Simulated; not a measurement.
# Changing one interface of Cd/AlN/Cd, part 2 of 6

Aim: how does a layer inserted at one face change the conductance of Cd/AlN/Cd? Both electrodes are Cd hcp(0001); the barrier is AlN zinc blende(111) (whole bilayers). In the first transport cell, after relaxation, the nearest pair of electrode and barrier is Cd–N at 2.76 Å, at a slant, at the lower face and Cd–Al at 3.12 Å, at a slant, at the upper one. Added layers are forced onto the same net, whatever their own spacing. All share a net of side 3.071 Å, which strains the lower electrode by +1.4 % and the barrier by -1.3 %, against typed lattice constants near PBE's. The first steps treat the bulk electrodes alone.

PBE DFT, plane waves, PAW files (the session's first sound run).

So far: The starting structure; The strained electrode.

### 3. Relaxation, 14 atoms, spin none, start network

System of this step: Cd/AlN/Cd. The cell holds 14 atoms: 8 Cd, 3 N and 3 Al. Cell: a = 3.071 Å, b = 3.071 Å, c = 42.044 Å, α = 90.0°, β = 90.0°, γ = 120.0°. Vacuum lies along c.

The starting distances are typed guesses, too rough for a quantity that is exponential in distance. A short slab in vacuum serves: only the barrier and the layers next to it are taken over, and later cells can add or drop layers in the barrier's middle. The dipole correction removes the field that unlike faces would set up across the vacuum.

The input, input.yaml:

```yaml
crystal:
  lattice:
    - [3.071, 0.0, 0.0]
    - [-1.5355, 2.659564015, 0.0]
    - [0.0, 0.0, 42.0442634074]
  atoms:
    - { symbol: Cd, position: [0.33333333, 0.66666667, 0.1902756607] }
    - { symbol: Cd, position: [0.0, 0.0, 0.2574193023] }
    - { symbol: Cd, position: [0.33333333, 0.66666667, 0.3245629438] }
    - { symbol: Cd, position: [0.0, 0.0, 0.3917065853] }
    - { symbol: "N", position: [0.33333333, 0.66666667, 0.4226841377] }
    - { symbol: Al, position: [0.66666667, 0.33333333, 0.4379261535] }
    - { symbol: "N", position: [0.66666667, 0.33333333, 0.483652201] }
    - { symbol: Al, position: [0.0, 0.0, 0.4988942169] }
    - { symbol: "N", position: [0.0, 0.0, 0.5446202644] }
    - { symbol: Al, position: [0.33333333, 0.66666667, 0.5598622802] }
    - { symbol: Cd, position: [0.66666667, 0.33333333, 0.6082934147] }
    - { symbol: Cd, position: [0.0, 0.0, 0.6754370562] }
    - { symbol: Cd, position: [0.66666667, 0.33333333, 0.7425806977] }
    - { symbol: Cd, position: [0.0, 0.0, 0.8097243393] }
kpoints:
  mp_grid: { grid: [8, 8, 1] }
scf:
  occupations: { method: fermi_dirac, width: 0.1 }
  max_iter: 150
hamiltonian:
  xc: pbe
efield:
  axis: 3
  dipole_correction: true
relax:
  f_tol: 0.04
  max_steps: 60
output:
  forces: true
```

The run is started by

```sh
> dft run input.yaml --threads 4 --pin off --max-ram 10240MiB --backend cpu --events-out ev --progress --plain --runs-dir out
```

Numbers of over 12 decimals in the logs are rounded to 6 here.

The log of the run:

```text
[...]
Crystal: 14 atoms, lattice volume = 343.397 Å³
Basis set: ecut = 420 eV, 6681 PW (Γ), exchange–correlation on 48×48×576 points (8 copies of the dense FFT grid, shifted against one another)
Bands: 111, of which v1, the nominal top of the filled ones, is band 92 counted from 1 (91 counted from 0)
Symmetry: 6 space group operations
[...]
k-points: 10 of 64 (time reversal used)
[...]
SCF iter   1: F=—  HF=-68803.415385 eV  |F-HF|=—  |Δ(HF+E_count)|=         —  Δρ=3.27e-3  dr2=1.48e0  ethr=1.77e-3  p=-0.009 e·Å  D=-4.59e-3 V/Å  ΔV_dip=0.19 eV  dr2_dipole=8.68e-2  V_vac-E_F(+/−)=3.97/3.78 eV  ⟨swp⟩=7.6  Hψ=4728  notcnv=0  defer=48
efield: sawtooth ramp at fractional position 0.9500 (placed from the atoms, in the widest stretch of the axis that holds none; the zero of the levels goes with the place), width 0.1000; the density the first Hamiltonian is built on has a dipole p = -0.009 e·Å; the dipole correction subtracts the counter field D = -4.59e-3 V/Å, which shifts the + side's vacuum level by +0.19 eV against the − side's; the planar-averaged density in the ramp window peaks in size at 3.2e-5 e/Å³
[...]
SCF iter   2: F=—  HF=-68803.377226 eV  |F-HF|=—  |Δ(HF+E_count)|=   3.82e-2  Δρ=2.81e-3  dr2=3.93e-1  ethr=8.03e-4  p=-0.003 e·Å  D=-1.46e-3 V/Å  ΔV_dip=0.06 eV  dr2_dipole=7.60e-2  V_vac-E_F(+/−)=3.88/3.82 eV  ⟨swp⟩=2.3  Hψ=1391  notcnv=0  defer=70
[...]
SCF iter   6: F=-68803.358421 eV  HF=-68803.358439 eV  |F-HF|=1.74e-5  |Δ(HF+E_count)|=   3.62e-6  Δρ=5.20e-5  dr2=1.89e-5  ethr=2.17e-8  p=-0.001 e·Å  D=-5.72e-4 V/Å  ΔV_dip=0.02 eV  dr2_dipole=1.56e-6  V_vac-E_F(+/−)=3.92/3.89 eV  ⟨swp⟩=3.0  Hψ=4221  notcnv=0
SCF 1 converged in 6 iterations: F = -68803.358421 eV  dr2 = 1.89e-5
[...]
relax step   1: F+E_penalty+E_count = -68803.35842133 eV  Δ(F+E_penalty+E_count) = +0.000e0 eV  max|allowed force component| = 6.802e0 eV/Å  Δτ_max = 0.0000 Å  (6 SCF iters, dr2 threshold 4.00e-5 eV, accepted)
[...]
SCF iter   1: F=—  HF=-68804.994981 eV  |F-HF|=—  |Δ(HF+E_count)|=         —  Δρ=5.07e-3  dr2=6.10e-1  ethr=3.28e-4  p=-0.001 e·Å  D=-5.72e-4 V/Å  ΔV_dip=0.02 eV  dr2_dipole=3.31e-6  V_vac-E_F(+/−)=3.94/3.92 eV  ⟨swp⟩=1.0  Hψ=4112  notcnv=0  defer=63
efield: sawtooth ramp at fractional position 0.9500 (handed on by an earlier solve), width 0.1000; the density the first Hamiltonian is built on has a dipole p = -0.001 e·Å; the dipole correction subtracts the counter field D = -5.72e-4 V/Å, which shifts the + side's vacuum level by +0.02 eV against the − side's; the planar-averaged density in the ramp window peaks in size at 9.2e-6 e/Å³
[...]
SCF iter   2: F=—  HF=-68804.948592 eV  |F-HF|=—  |Δ(HF+E_count)|=   4.64e-2  Δρ=2.89e-3  dr2=3.87e-2  ethr=3.28e-4  p=-0.004 e·Å  D=-2.16e-3 V/Å  ΔV_dip=0.09 eV  dr2_dipole=8.28e-3  V_vac-E_F(+/−)=3.91/3.82 eV  ⟨swp⟩=2.4  Hψ=1764  notcnv=0  defer=63
[...]
SCF iter   5: F=-68804.939995 eV  HF=-68804.940043 eV  |F-HF|=4.82e-5  |Δ(HF+E_count)|=   9.83e-5  Δρ=6.73e-5  dr2=4.48e-5  ethr=5.43e-8  p=-0.006 e·Å  D=-3.13e-3 V/Å  ΔV_dip=0.13 eV  dr2_dipole=1.82e-5  V_vac-E_F(+/−)=3.91/3.78 eV  ⟨swp⟩=3.1  Hψ=4838  notcnv=0
SCF 2 converged in 5 iterations: F = -68804.939995 eV  dr2 = 4.48e-5
relax step   2: F+E_penalty+E_count = -68804.93999504 eV  Δ(F+E_penalty+E_count) = -1.582e0 eV  max|allowed force component| = 3.388e0 eV/Å  Δτ_max = 0.1968 Å  (5 SCF iters, dr2 threshold 1.00e-4 eV, accepted)
SCF iter   1: F=—  HF=-68805.638911 eV  |F-HF|=—  |Δ(HF+E_count)|=         —  Δρ=4.37e-3  dr2=1.26e0  ethr=3.02e-3  p=-0.006 e·Å  D=-3.13e-3 V/Å  ΔV_dip=0.13 eV  dr2_dipole=1.85e-1  V_vac-E_F(+/−)=3.97/3.84 eV  ⟨swp⟩=4.5  Hψ=2735  notcnv=0  defer=31
[...]
SCF iter   6: F=-68805.569998 eV  HF=-68805.570002 eV  |F-HF|=4.10e-6  |Δ(HF+E_count)|=   4.32e-6  Δρ=2.95e-5  dr2=6.14e-6  ethr=2.74e-8  p=-0.009 e·Å  D=-4.49e-3 V/Å  ΔV_dip=0.19 eV  dr2_dipole=1.84e-7  V_vac-E_F(+/−)=3.91/3.72 eV  ⟨swp⟩=3.9  Hψ=3145  notcnv=0
SCF 3 converged in 6 iterations: F = -68805.569998 eV  dr2 = 6.14e-6
relax step   3: F+E_penalty+E_count = -68805.56999822 eV  Δ(F+E_penalty+E_count) = -6.300e-1 eV  max|allowed force component| = 9.650e-1 eV/Å  Δτ_max = 0.1991 Å  (6 SCF iters, dr2 threshold 1.00e-4 eV, accepted)
[...]
relax step   4: F+E_penalty+E_count = -68805.81008144 eV  Δ(F+E_penalty+E_count) = -2.401e-1 eV  max|allowed force component| = 4.741e-1 eV/Å  Δτ_max = 0.2000 Å  (6 SCF iters, dr2 threshold 7.55e-5 eV, accepted)
[...]
relax step   5: F+E_penalty+E_count = -68805.88762652 eV  Δ(F+E_penalty+E_count) = -7.755e-2 eV  max|allowed force component| = 2.120e-1 eV/Å  Δτ_max = 0.1972 Å  (6 SCF iters, dr2 threshold 1.82e-5 eV, accepted)
[...]
relax step   6: F+E_penalty+E_count = -68805.90540717 eV  Δ(F+E_penalty+E_count) = -1.778e-2 eV  max|allowed force component| = 2.281e-1 eV/Å  Δτ_max = 0.1541 Å  (6 SCF iters, dr2 threshold 8.98e-6 eV, accepted)
[...]
relax step   7: F+E_penalty+E_count = -68805.91467729 eV  Δ(F+E_penalty+E_count) = -9.270e-3 eV  max|allowed force component| = 1.472e-1 eV/Å  Δτ_max = 0.1536 Å  (6 SCF iters, dr2 threshold 1.04e-5 eV, accepted)
[...]
relax step   8: F+E_penalty+E_count = -68805.92061753 eV  Δ(F+E_penalty+E_count) = -5.940e-3 eV  max|allowed force component| = 9.286e-2 eV/Å  Δτ_max = 0.1949 Å  (6 SCF iters, dr2 threshold 9.02e-6 eV, accepted)
[...]
relax step   9: F+E_penalty+E_count = -68805.92111826 eV  Δ(F+E_penalty+E_count) = -5.007e-4 eV  max|allowed force component| = 5.283e-2 eV/Å  Δτ_max = 0.0584 Å  (6 SCF iters, dr2 threshold 3.43e-6 eV, accepted)
SCF iter   1: F=—  HF=-68805.921511 eV  |F-HF|=—  |Δ(HF+E_count)|=         —  Δρ=5.13e-4  dr2=3.20e-3  ethr=2.60e-5  p=-0.006 e·Å  D=-2.91e-3 V/Å  ΔV_dip=0.12 eV  dr2_dipole=9.37e-4  V_vac-E_F(+/−)=3.93/3.80 eV  ⟨swp⟩=4.2  Hψ=2322  notcnv=0  defer=73
[...]
SCF iter   6: F=-68805.921658 eV  HF=-68805.921658 eV  |F-HF|=6.46e-9  |Δ(HF+E_count)|=   5.42e-8  Δρ=3.47e-6  dr2=6.14e-8  ethr=5.43e-11  p=-0.007 e·Å  D=-3.64e-3 V/Å  ΔV_dip=0.15 eV  dr2_dipole=7.02e-10  V_vac-E_F(+/−)=3.96/3.80 eV  ⟨swp⟩=5.0  Hψ=3984  notcnv=0
[...]
SCF 10 converged in 6 iterations: F = -68805.921658 eV  dr2 = 6.14e-8
relax step  10: F+E_penalty+E_count = -68805.92165824 eV  Δ(F+E_penalty+E_count) = -5.400e-4 eV  max|allowed force component| = 1.328e-2 eV/Å  Δτ_max = 0.0474 Å  (6 SCF iters, accepted)
SCF converged after 6 iterations
Free energy (F): -68805.921658 eV
[...]
Internal energy: -68805.812851 eV  (E = F + TS)
E sigma→0 (E₀):  -68805.867254 eV
Entropy (-TS):   -0.108808 eV (-7.772 meV/atom)
Fermi energy:    7.751500 eV
Dipole field:    D = -0.003613 V/Å  (p = -0.006857 e·Å, saw-weighted, corrected)
Work function:   Φ+ = 3.9561 eV   Φ− = 3.8036 eV
Levels:          The Fermi level and band energies are counted from a zero that moves with the ramp; work functions are not
Vacuum region:   at the solve's end the planar-averaged density reaches 6.43e-5 e/Å³ inside the ramp window [0.9262, 0.0738] (bound 1e-5 e/Å³)
[...]
--- Forces (eV/Å), atoms counted from 1 ---
  atom   1  Cd    -0.00000000    -0.00000000    -0.00114345
  atom   2  Cd     0.00000000     0.00000000     0.00307851
  atom   3  Cd    -0.00000000    -0.00000000    -0.00361025
  atom   4  Cd     0.00000000     0.00000000     0.00716264
  atom   5  N      0.00000000     0.00000000     0.00714951
  atom   6  Al     0.00000000     0.00000000    -0.01177580
  atom   7  N     -0.00000000    -0.00000000     0.00753518
  atom   8  Al     0.00000000     0.00000000    -0.00306416
  atom   9  N     -0.00000000    -0.00000000    -0.00277286
  atom  10  Al     0.00000000     0.00000000     0.00316470
  atom  11  Cd    -0.00000000    -0.00000000     0.00613017
  atom  12  Cd    -0.00000000    -0.00000000    -0.00557549
  atom  13  Cd     0.00000000     0.00000000    -0.01328942
  atom  14  Cd    -0.00000000    -0.00000000     0.00691777
  max |Σ_I F_I| component: 9.29e-5 eV/Å
--- Relaxed structure (10 steps of the walk, 10 accepted, 0 SCFs on fresh bases) ---
  F+E_penalty+E_count = -68805.92165824 eV   max|allowed force component| = 1.328e-2 eV/Å
  atoms:
    - { symbol: Cd, position: [0.333333, 0.666667, 0.171816] }
    - { symbol: Cd, position: [-1.5447308463491338e-17, 0, 0.242175] }
    - { symbol: Cd, position: [0.333333, 0.666667, 0.309015] }
    - { symbol: Cd, position: [-1.4897510308015884e-17, 0, 0.377005] }
    - { symbol: N, position: [0.333333, 0.666667, 0.427333] }
    - { symbol: Al, position: [0.666667, 0.333333, 0.441709] }
    - { symbol: N, position: [0.666667, 0.333333, 0.487937] }
    - { symbol: Al, position: [3.563835056668875e-18, 0, 0.502411] }
    - { symbol: N, position: [4.032396595233984e-18, 0, 0.548600] }
    - { symbol: Al, position: [0.333333, 0.666667, 0.563788] }
    - { symbol: Cd, position: [0.666667, 0.333333, 0.624771] }
    - { symbol: Cd, position: [1.1557688063061659e-17, 0, 0.686843] }
    - { symbol: Cd, position: [0.666667, 0.333333, 0.749479] }
    - { symbol: Cd, position: [5.100700185020795e-18, 0, 0.814758] }
```

Run time: 1.9 min. Hardware: 4 threads of Intel Xeon at 2.50GHz (Skylake/Cascade Lake), shared host; peak memory 1.1 GiB; 6.9 min of CPU time.

Step by step:

```csv
step,energy less that of the first step (eV),largest force component (eV/Å)
1,0.0000,6.8023
2,-1.5816,3.3881
3,-2.2116,0.9650
4,-2.4517,0.4741
5,-2.5292,0.2120
6,-2.5470,0.2281
7,-2.5563,0.1472
8,-2.5622,0.0929
9,-2.5627,0.0528
10,-2.5632,0.0133
```

The run keeps the 6 symmetry operations that it works with, so distortions that break them were not tested.

The atoms that moved most (Å):

```csv
atom,dx,dy,dz,length
Cd1,0.000,0.000,-0.776,0.776
Cd11,0.000,0.000,0.693,0.693
Cd3,0.000,0.000,-0.654,0.654
Cd2,0.000,0.000,-0.641,0.641
Cd4,0.000,0.000,-0.618,0.618
Cd12,0.000,0.000,0.480,0.480
Cd13,0.000,0.000,0.290,0.290
Cd14,0.000,0.000,0.212,0.212
```

This step gave:

- free energy: -68805.9217 eV
- Fermi energy: 7.752 eV

The largest force component on a free atom ends at 0.013 eV/Å. At one or more of this run's solves the program warned of density in the dipole ramp over its bound, where dipole, forces and levels can be off.

(Part 2 of 6 ends here.)

[Logs are printed without paths, hosts, clocks, repeated set-up lines and the standing remarks that a program may print on its own settings, such as how far it seeks lower states.]

[Hosts, paths, dates, database ids (printed as entryN), source tags and the programs' standing remarks are cut or masked in the printed files.]
